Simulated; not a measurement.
# The gap of InS/InS (GaSe type multilayer): a ladder of methods and an error budget

Aim: a best estimate of the quasiparticle gap of InS/InS (GaSe type multilayer), with each correction and its cost laid out.

Program: an electronic-structure code. Level of theory: density functionals, hybrids, G0W0, plane waves, PAW. Results are calculated unless marked as measured.

**1. Starting point**

The cell holds 8 atoms: 4 In and 4 S. Cell: a = 3.920 Å, b = 3.920 Å, c = 54.000 Å, α = 90.0°, β = 90.0°, γ = 120.0°. Regions: layer 1 (InS), 4 atoms (2 In and 2 S); layer 2 (InS), 4 atoms (2 In and 2 S). Vacuum lies along c.

The start is a generated structure, not a measured one. At the settings of the band run the largest force is still 0.07 eV/Å. The Coulomb interaction is cut off across the vacuum.

**2. Relaxing the structure**

Gaps follow bond lengths, so the structure is brought to rest first.

This step: DFT, PBE-D3(BJ), plane waves, PAW; PAW set soft_1.

input.yaml reads:

```yaml
crystal:
  lattice:
    - [3.92, 0.0, 0.0]
    - [-1.96, 3.3948195828, 0.0]
    - [0.0, 0.0, 54.0]
  atoms:
    - { symbol: In, position: [0.3333333333, 0.6666666667, 0.4503703704] }
    - { symbol: In, position: [0.3333333333, 0.6666666667, 0.3979629629] }
    - { symbol: S, position: [0.6666666667, 0.3333333333, 0.4722222222] }
    - { symbol: S, position: [0.6666666667, 0.3333333333, 0.3761111111] }
    - { symbol: In, position: [0.6666666667, 0.3333333333, 0.6020370371] }
    - { symbol: In, position: [0.6666666667, 0.3333333333, 0.5496296296] }
    - { symbol: S, position: [0.3333333333, 0.6666666667, 0.6238888889] }
    - { symbol: S, position: [0.3333333333, 0.6666666667, 0.5277777778] }
  periodic: [true, true, false]
kpoints:
  mp_grid: { grid: [6, 6, 1] }
hamiltonian:
  xc: pbe
  dispersion: d3bj
  pseudopotentials: { kind: paw, paw: { folder: soft_1 } }
scf:
  occupations: { method: fermi_dirac, width: 0.02 }
relax:
  f_tol: 0.01
  max_steps: 100
  cell: {}
```

Run with:

```bash
$ dft run input.yaml --threads 8 --pin off --max-ram 17510MiB --backend cpu --events-out ev --progress --plain --runs-dir out
```

Numbers of over 12 decimals in the logs are rounded to 6 here.

Log:

```text
Engine: dft, aarch64-unknown-linux-gnu
Pseudopotentials: kind: paw
Pseudopotential: In, paw, valence charge 13, recommended cutoff 420 eV (normal), soft_1/In.paw
Pseudopotential: S, paw, valence charge 6, recommended cutoff 420 eV (normal), soft_1/S.paw
Functional definition: PBE
  parameter kappa = 0.804
  parameter beta = 0.066725
  exchange = pbe_x(kappa = kappa, mu = beta*pi^2/3)
  correlation = pbe_c(beta = beta)
Crystal: 8 atoms, lattice volume = 718.615 Å³
Basis set: ecut = 420 eV, 14209 PW (Γ), exchange–correlation on 54×54×750 points (8 copies of the dense FFT grid, shifted against one another)
Bands: 46, of which v1, the nominal top of the filled ones, is band 38 counted from 1 (37 counted from 0)
Symmetry: 12 space group operations
Space group: P-3m1 (ITA 164), of the structure as read, at distance tolerance 9.0e-5 Å
k-points: 7 of 36
Non-local potential: In, projectors of the file, l = 0: 2, l = 1: 2, l = 2: 2, l = 3: 1
Non-local potential: S, projectors of the file, l = 0: 2, l = 1: 2, l = 2: 1
PAW form: soft (Blöchl's): semilocal exchange-correlation on the pseudo side does not see the compensation charge
PAW one-centre angular grid: In, 590 points (default); XC on 64 Gauss nodes
PAW one-centre angular grid: S, 110 points (default); XC on 64 Gauss nodes
Initial density: superposition of atomic densities (neutral atoms: chi_scale 0, normalization atom)
Initial wavefunctions: pseudopotential atomic-orbital guess
Functional: x = pbe(κ = 0.804, μ = 0.219515), c = pbe(β = 0.066725)
SCF iter   1: F=—  HF=-26007.673422 eV  |F-HF|=—  |Δ(HF+E_count)|=         —  Δρ=2.08e-2  dr2=6.76e0  ethr=3.10e-3  ⟨swp⟩=15.9  Hψ=2214  notcnv=0
preconditioner: auto → Resta (q_TF=auto, 1.876 Å⁻¹)  ε∞=1.9  [insulator: Δε(μ)=1.542 eV  Ē_g=12.992 eV  σ=0.020 eV  W_gap=1.00  n_scr=62 (ndim 8)  ℏωp=12.1 eV  f_vac=0.683  D(μ)=0.00/eV (n_scr^D=0)  ε∞_Penn≈1.9  vacuum switching on, ρ_ref=1.2e-2 e/Å³]
SCF iter   2: F=—  HF=-26006.237825 eV  |F-HF|=—  |Δ(HF+E_count)|=    1.44e0  Δρ=1.04e-2  dr2=1.51e0  ethr=3.10e-3  ⟨swp⟩=5.1  Hψ=871  notcnv=0  defer=24
SCF iter   3: F=—  HF=-26006.027507 eV  |F-HF|=—  |Δ(HF+E_count)|=   2.10e-1  Δρ=5.36e-3  dr2=2.07e-1  ethr=1.98e-3  ⟨swp⟩=4.4  Hψ=667  notcnv=0  defer=24
SCF iter   4: F=—  HF=-26006.019258 eV  |F-HF|=—  |Δ(HF+E_count)|=   8.25e-3  Δρ=1.98e-3  dr2=2.65e-2  ethr=2.72e-4  ⟨swp⟩=3.3  Hψ=632  notcnv=0  defer=24
SCF iter   5: F=—  HF=-26006.020522 eV  |F-HF|=—  |Δ(HF+E_count)|=   1.26e-3  Δρ=3.76e-4  dr2=4.49e-3  ethr=3.49e-5  ⟨swp⟩=3.0  Hψ=595  notcnv=0  defer=24
SCF iter   6: F=—  HF=-26006.020416 eV  |F-HF|=—  |Δ(HF+E_count)|=   1.06e-4  Δρ=1.97e-4  dr2=6.78e-4  ethr=5.91e-6  ⟨swp⟩=2.9  Hψ=618  notcnv=0  defer=24
[...]
basis re-selected at this cell: Δ(F+E_penalty+E_count) = +5.704e-4 eV, ΔP = -0.001 N/m vs the last step (what re-selecting the basis moved, of the pressure what is left beyond the Pulay correction that the steps carried, after the strain that the cell walked since its last selection, with what the two solves' SCF thresholds leave and, on support functions, any second-order correction that the steps lacked; it is no m [...]
SCF converged after 8 iterations
Free energy (F): -26006.044011 eV
Harris-Foulkes:  -26006.044011 eV  (|F-HF|=3.20e-10)
Internal energy: -26006.044011 eV  (E = F + TS)
E sigma→0 (E₀):  -26006.044011 eV
Fermi energy:    -5.424323 eV
--- Per-component energies (eV) ---
  E_band       = -1194.260428
  E_kinetic    = 1293.931095
  E_local      = -339844.326580  (includes V_loc(G=0)·N_el)
  E_nonlocal   = 1447.255238
  E_hartree    = 168871.892858
  E_xc         = -924.422880
  E_vxc        = -684.439660  (∫ρ·V_xc dr)
  E_paw        = -19273.671793  (= ΣΔE_a)
  E_vpaw       = -1150.465987  (= ΣTr[D̂ρ^β])
  E_aug_tail   = 0.000585  (compensation charges beyond the density's cutoff)
  E_ewald      = 162425.246190
  E_disp       = -1.948723  (pairwise vdW)
  E_smearing   = -0.000000  (= −TS)
  E_closure    = 0.000000  (closes the sum)
  Σ components = -26006.044011   (vs F -26006.044011, Δ=0.00e0)
--- Forces (eV/Å), atoms counted from 1 ---
  atom   1  In     0.00000000    -0.00000000    -0.00248587
  atom   2  In     0.00000000    -0.00000000     0.00194629
  atom   3  S     -0.00000000     0.00000000     0.00351791
  atom   4  S     -0.00000000     0.00000000    -0.00287398
  atom   5  In    -0.00000000     0.00000000    -0.00194629
  atom   6  In     0.00000000     0.00000000     0.00248587
  atom   7  S      0.00000000    -0.00000000     0.00287398
  atom   8  S     -0.00000000    -0.00000000    -0.00351791
  max |Σ_I F_I| component: 1.85e-17 eV/Å
--- 2D stress c σ (N/m, compression-positive) ---
        0.005444       0.000000       0.000000
        0.000000       0.005444      -0.000000
        0.000000      -0.000000       0.000000
  P = ½ c Tr σ = 0.0054 N/m
--- Relaxed structure (4 steps of the walk, 3 accepted, 1 SCFs on fresh bases) ---
  F+E_penalty+E_count = -26006.04401090 eV   max|allowed force component| = 3.518e-3 eV/Å   (the final SCF, on the basis selected at the relaxed cell)
  cell:  # Å, volume = 703.5054 Å³
    - [3.878569, 0.0, 0]
    - [-1.939285, 3.358939, 0]
    - [0, 0, 54.0]
  atoms:
    - { symbol: In, position: [0.333333, 0.666667, 0.450878] }
    - { symbol: In, position: [0.333333, 0.666667, 0.399063] }
    - { symbol: S, position: [0.666667, 0.333333, 0.472797] }
    - { symbol: S, position: [0.666667, 0.333333, 0.377007] }
    - { symbol: In, position: [0.666667, 0.333333, 0.600937] }
    - { symbol: In, position: [0.666667, 0.333333, 0.549122] }
    - { symbol: S, position: [0.333333, 0.666667, 0.622993] }
    - { symbol: S, position: [0.333333, 0.666667, 0.527203] }
```

Run time: 12 s. Hardware: 8 threads of Arm Neoverse V2, shared host; peak memory 1.4 GiB; 84 s of CPU time.

Step by step:

```tsv
step	energy less that of the first step (eV)	largest force component (eV/Å)	volume (Å³)
1	0.0000	0.1123	718.62
2	0.0119	0.4515	704.73
3	-0.0236	0.0203	704.59
4	-0.0240	0.0035	703.51
5*	-0.0234	0.0035	703.51
```

Relaxation steps marked * repeat the geometry before them on a plane-wave basis chosen anew for their cell, so energy and pressure can jump there. Relaxation step 2 was tried and not accepted.

The run keeps the 12 symmetry operations that it works with, so distortions that break them were not tested.

```tsv
cell as run	before	after	change
a (Å)	3.920	3.879	-1.1 %
b (Å)	3.920	3.879	-1.1 %
```

The atoms that moved most (Å, along periodic axes as changes of fractional coordinates times the final cell, across vacuum about the mean position):

```tsv
atom	dx	dy	dz	length
In5	0.000	0.000	-0.059	0.059
In2	0.000	0.000	0.059	0.059
S4	0.000	0.000	0.048	0.048
S7	0.000	0.000	-0.048	0.048
S3	0.000	0.000	0.031	0.031
S8	0.000	0.000	-0.031	0.031
In1	0.000	0.000	0.027	0.027
In6	0.000	0.000	-0.027	0.027
```

**3. PBE bands**

Levels along a band path, at the cheap level, show where the edges lie and whether the meshes to come will hold them.

This step: DFT, PBE, plane waves, PAW; PAW set soft_1.

The cell differs from the one that the last finished run ended in (c 54.000 → 49.800 Å).

input.yaml reads:

```yaml
crystal:
  lattice:
    - [3.8785690487, 0.0, 0.0]
    - [-1.9392845244, 3.3589393265, 0.0]
    - [0.0, 0.0, 49.8]
  atoms:
    - { symbol: In, position: [0.3333333333, 0.6666666667, 0.4467354628] }
    - { symbol: In, position: [0.3333333333, 0.6666666667, 0.390549983] }
    - { symbol: S, position: [0.6666666667, 0.3333333333, 0.470502757] }
    - { symbol: S, position: [0.6666666667, 0.3333333333, 0.3666339548] }
    - { symbol: In, position: [0.6666666667, 0.3333333333, 0.609450017] }
    - { symbol: In, position: [0.6666666667, 0.3333333333, 0.5532645372] }
    - { symbol: S, position: [0.3333333333, 0.6666666667, 0.6333660452] }
    - { symbol: S, position: [0.3333333333, 0.6666666667, 0.529497243] }
  periodic: [true, true, false]
kpoints:
  mp_grid: { grid: [6, 6, 1] }
  band_path:
    path:
      - [0, 0, 0]
      - [0.5, 0, 0]
      - [0.3333333333333, 0.3333333333333, 0]
      - [0, 0, 0]
    npoints: 10
hamiltonian:
  xc: pbe
  pseudopotentials: { kind: paw, paw: { folder: soft_1 } }
scf:
  occupations: { method: fermi_dirac, width: 0.02 }
  n_extra_bands: 6
output:
  eigenvalues: true
  forces: true
  stress: true
  write_density: true
  write_potential: true
  elf: true
  volumetric_format: npy
```

Log:

```text
[...]
Crystal: 8 atoms, lattice volume = 648.788 Å³
Basis set: ecut = 420 eV, 12815 PW (Γ), exchange–correlation on 54×54×720 points (8 copies of the dense FFT grid, shifted against one another)
Bands: 44, of which v1, the nominal top of the filled ones, is band 38 counted from 1 (37 counted from 0)
Symmetry: 12 space group operations
[...]
k-points: 7 of 36
[...]
SCF iter   1: F=—  HF=-26005.725623 eV  |F-HF|=—  |Δ(HF+E_count)|=         —  Δρ=2.19e-2  dr2=6.56e0  ethr=3.10e-3  ⟨swp⟩=13.3  Hψ=2009  notcnv=0
[...]
SCF iter  11: F=-26004.095283 eV  HF=-26004.095283 eV  |F-HF|=4.43e-8  |Δ(HF+E_count)|=   1.21e-7  Δρ=2.00e-6  dr2=6.17e-8  ethr=1.32e-10  ⟨swp⟩=28.6  Hψ=3836  notcnv=0
SCF 1 converged in 11 iterations: F = -26004.095283 eV  dr2 = 6.17e-8
[...]
NSCF: frozen V_eff on 31 k-points
SCF converged after 11 iterations
Free energy (F): -26004.095283 eV
[...]
Internal energy: -26004.095283 eV  (E = F + TS)
E sigma→0 (E₀):  -26004.095283 eV
Fermi energy:    -5.424372 eV
[...]
--- Forces (eV/Å), atoms counted from 1 ---
  atom   1  In    -0.00000000    -0.00000000    -0.00790460
  atom   2  In     0.00000000    -0.00000000    -0.06788378
  atom   3  S     -0.00000000     0.00000000    -0.01584709
  atom   4  S      0.00000000     0.00000000    -0.07270888
  atom   5  In     0.00000000     0.00000000     0.06788378
  atom   6  In     0.00000000     0.00000000     0.00790460
  atom   7  S     -0.00000000    -0.00000000     0.07270888
  atom   8  S      0.00000000    -0.00000000     0.01584709
  max |Σ_I F_I| component: 2.08e-17 eV/Å
--- 2D stress c σ (N/m, compression-positive) ---
        2.582307      -0.000000       0.000000
       -0.000000       2.582307       0.000000
        0.000000       0.000000       0.000000
  P = ½ c Tr σ = 2.5823 N/m
--- Band table (eV; the first three rows and the last of 7) ---
  k-point 0: bands = [... 34 lower, -7.0532, -7.0532, -6.8132, -6.1533, -4.7335, -4.1851, -3.1717, -3.0871, ... 2 higher]
  k-point 1: bands = [... 34 lower, -7.3568, -7.2942, -6.5514, -6.1543, -3.7968, -3.5717, -2.5451, -2.3974, ... 2 higher]
  k-point 2: bands = [... 34 lower, -7.8168, -7.7298, -6.7239, -6.6327, -3.7974, -3.5594, -3.4835, -3.3468, ... 2 higher]
  k-point 6: bands = [... 34 lower, -7.8590, -7.8590, -7.2214, -7.2214, -3.8141, -3.5634, -2.8782, -2.8782, ... 2 higher]
```

It took 6.4 s on 8 threads; peak memory 1.5 GiB.

Numbers from this step:

| Quantity | Value |
| --- | --- |
| filled bands | 38 |
| gap | 1.384 eV |
| valence top at | k = (0.100, 0.000, 0.000) |
| conduction bottom at | Γ |
| least direct gap | 1.420 eV |
| cell height | 49.80 Å |
| thickness between outer atoms | 13.28 Å |
| ionisation potential (top face) | 6.117 eV |
| electron affinity (top face) | 4.733 eV |

The gap is indirect, with the least direct gap 0.04 eV higher.

Electronic bands along the path, in eV, zero at the top of the highest nominally filled band:

```tsv
point	band 35	band 36	band 37	band 38	band 39	band 40	band 41	band 42
Γ	-0.94	-0.94	-0.70	-0.04	1.38	1.93	2.95	3.03
halfway	-1.48	-1.40	-0.40	-0.23	2.66	2.72	2.91	3.13
M	-1.82	-1.81	-1.27	-0.95	1.98	2.23	2.33	2.62
halfway	-1.84	-1.69	-1.21	-0.94	2.45	2.49	2.81	3.09
K	-1.74	-1.74	-1.10	-1.10	2.30	2.55	3.24	3.24
halfway	-1.85	-1.70	-0.39	-0.34	2.93	3.00	3.26	3.37
Γ	-0.94	-0.94	-0.70	-0.04	1.38	1.93	2.95	3.03
```

ELF in the ca plane at fractional y = 0.333, with atoms of S and In within 0.2 Å of it. It is the smooth field of the valence electrons, not physical close to the nuclei.

Ten even steps from '0' (0.00) to '9' (0.92), each cell a mean:
```
00000000000000024678887422111123578886201233
00000000000000146899888741000025788899610011
00000000000001258997127852000026861289820012
00000000000001258997017852000026861189820012
00000000000000247999778741000025887799610011
00000000000000124788887531111123588887200233
00000000000000001345553222233222245542002566
00000000000000000001111222354322211100015777
00000000000000000000111222354322211100015777
00000000000000001234543222343322234442003566
```
Columns run along c (16.0 Å, from fractional 0.22 to 0.54 of the cell), rows up along a (3.9 Å). Atoms in or near the plane, at fractional coordinates: S at (0.47, 0.67), S at (0.37, 0.67).

Electrostatic potential energy in the ca plane at fractional y = 0.333, with atoms of S and In within 0.2 Å of it. With pseudopotentials it is smooth inside the atoms' cores, unlike the true potential.

Ten even steps from '0' (-41 eV) to '9' (0 eV), each cell a mean:
```
99999999999999999998778888999988887789999998
99999999999999999973115899999999841148999987
99999999999999999950001799999998600006999986
99999999999999999950001799999998600006999986
99999999999999999972004899999999730038999987
99999999999999999997668889999988876689999998
99999999999999999999988888899888888999999998
99999999999999999999988777899877788999999988
99999999999999999999987777899877788999999988
99999999999999999999988888899887888999999988
```
Columns run along c (16.0 Å, from fractional 0.22 to 0.54 of the cell; values clipped at the 3rd and 97th percentile), rows up along a (3.9 Å). Atoms in or near the plane, at fractional coordinates: S at (0.47, 0.67), S at (0.37, 0.67).

**4. PBE+SOC**

Spin-orbit coupling can split or shift the edges; a non-collinear run measures by how much.

This step: DFT, PBE with spin-orbit coupling, plane waves, PAW; PAW set soft_1.

Edit input.yaml of step 3 so:

```diff
@@ -19,13 +19,16 @@
     path:
-      - [0, 0, 0]
-      - [0.5, 0, 0]
-      - [0.3333333333333, 0.3333333333333, 0]
-      - [0, 0, 0]
-    npoints: 10
+      - [0.0, 0.0, 0.0]
+      - [0.5, 0.0, 0.0]
+      - [0.3333333333, 0.3333333333, 0.0]
+      - [0.1, 0.0, 0.0]
+    npoints: 1
 hamiltonian:
   xc: pbe
-  pseudopotentials: { kind: paw, paw: { folder: soft_1 } }
+  pseudopotentials: { kind: paw_fr, paw: { folder: soft_1 } }
 scf:
-  occupations: { method: fermi_dirac, width: 0.02 }
-  n_extra_bands: 6
+  occupations: { method: fixed }
+  n_extra_bands: 12
+magnetization:
+  noncollinear: true
+  spin_orbit: true
 output:
```

Log:

```text
[...]
non-collinear run that drives no moment, with spin-orbit: no starting moment large enough to seed its density (crystal.atoms[].spin), no starting occupations that ask for one, no magnetisation constraint and no magnetic field, so the semilocal B_xc is pinned to zero
Crystal: 8 atoms, lattice volume = 648.788 Å³
[...]
k-point 1: bands = [... 72 lower, -6.5483, -6.5483, -6.1522, -6.1522, -3.7923, -3.7923, -3.5675, -3.5675, ... 8 higher]
  k-point 2: bands = [... 72 lower, -6.7212, -6.7212, -6.6307, -6.6307, -3.7976, -3.7976, -3.5563, -3.5563, ... 8 higher]
  k-point 6: bands = [... 72 lower, -7.2320, -7.2320, -7.2081, -7.2081, -3.8157, -3.8157, -3.5529, -3.5529, ... 8 higher]
[key lines of the parts left out:]
SCF converged after 11 iterations
Magnetization: |M| = 0.0000 μB,  M = (+0.0000, +0.0000, +0.0000) μB
Free energy (F): -26011.791066 eV
Fermi energy:    -6.148651 eV
P = ½ c Tr σ = 2.4913 N/m
```

Run time: 29 s. Hardware: 8 threads; peak memory 4.5 GiB; 3.7 min of CPU time.

This step gave:

```yaml
gap: 1.385 eV
valence_top_at: k = (0.100, 0.000, 0.000)
conduction_bottom_at: Γ
least_direct_gap: 1.419 eV
ionisation_potential_top_face: 6.114 eV
electron_affinity_top_face: 4.729 eV
```

The gap is that of PBE.

**5. HSE06**

HSE06 mixes in a quarter of exact exchange at short range. Exchange couples all pairs of k points, which makes a full band path dear, so levels are read on the mesh and at chosen points.

This step: DFT, HSE06, plane waves, PAW; PAW set soft_1.

Edit input.yaml of step 4 so:

```diff
@@ -16,3 +16,3 @@
 kpoints:
-  mp_grid: { grid: [6, 6, 1] }
+  mp_grid: { grid: [3, 3, 1] }
   band_path:
@@ -25,14 +25,9 @@
 hamiltonian:
-  xc: pbe
-  pseudopotentials: { kind: paw_fr, paw: { folder: soft_1 } }
+  xc: hse06
+  pseudopotentials: { kind: paw, paw: { folder: soft_1 } }
 scf:
   occupations: { method: fixed }
-  n_extra_bands: 12
-magnetization:
-  noncollinear: true
-  spin_orbit: true
+  n_extra_bands: 6
 output:
   eigenvalues: true
-  forces: true
-  stress: true
   write_density: true
```

Log:

```text
[...]
exact exchange: scf.exx.singularity resolves to wigner_seitz, which cuts the screened interaction at the faces of the exchange supercell's Wigner-Seitz cell, so that each pair interacts once, at the shortest of its separations (the periodic images that this leaves out come, for a point-like exchange hole, to about 0.001 eV on a filled level). The cut falls within the interaction's reach, and what an exchange supercel [...]
[...]
Internal energy: -26021.785460 eV  (E = F + TS)
E sigma→0 (E₀):  -26021.785460 eV
Fermi energy:    -6.625194 eV
[...]
--- Band table (eV) ---
  k-point 0: bands = [... 34 lower, -7.7056, -7.7056, -7.3291, -6.6252, -4.4004, -3.8508, -2.7801, -2.7078, ... 2 higher]
  k-point 1: bands = [... 34 lower, -8.5402, -8.4436, -7.2794, -7.1851, -3.6022, -3.3013, -3.1306, -2.9274, ... 2 higher]
  k-point 2: bands = [... 34 lower, -8.6101, -8.6101, -7.8045, -7.8045, -3.7024, -3.4436, -2.4383, -2.4383, ... 2 higher]
  the weakly bound empty levels are not read free of the cell's end (exact_exchange)
[key lines of the parts left out:]
Free energy (F): -26021.785460 eV
```

It took 60 s on 8 threads; peak memory 6.1 GiB; 6.9 min of CPU time.

Numbers from this step:

```yaml
gap: 2.210 eV
valence_top_at: k = (0.100, 0.000, 0.000)
conduction_bottom_at: Γ
least_direct_gap: 2.225 eV
ionisation_potential_top_face: 6.610 eV
electron_affinity_top_face: 4.400 eV
```

The gap stands +0.83 eV against PBE.

(Continued in part 2 of 2.)

[Paths, hosts, dates, memory and timing lines, banners, echoed tables and standing remarks are left out of the program output.]

[Logs are printed without paths, hosts, clocks, repeated set-up lines and the standing remarks that a program may print on its own settings, such as how far it seeks lower states.]

[Runs of the session that timed out or met a known fault of the program may be left out.]

[Cells called generated may have been cut or substituted from an entry of the Crystallography Open Database or the Materials Project.]

[Hosts, paths, dates, database ids (printed as entryN), source tags and the programs' standing remarks are cut or masked in the printed files.]
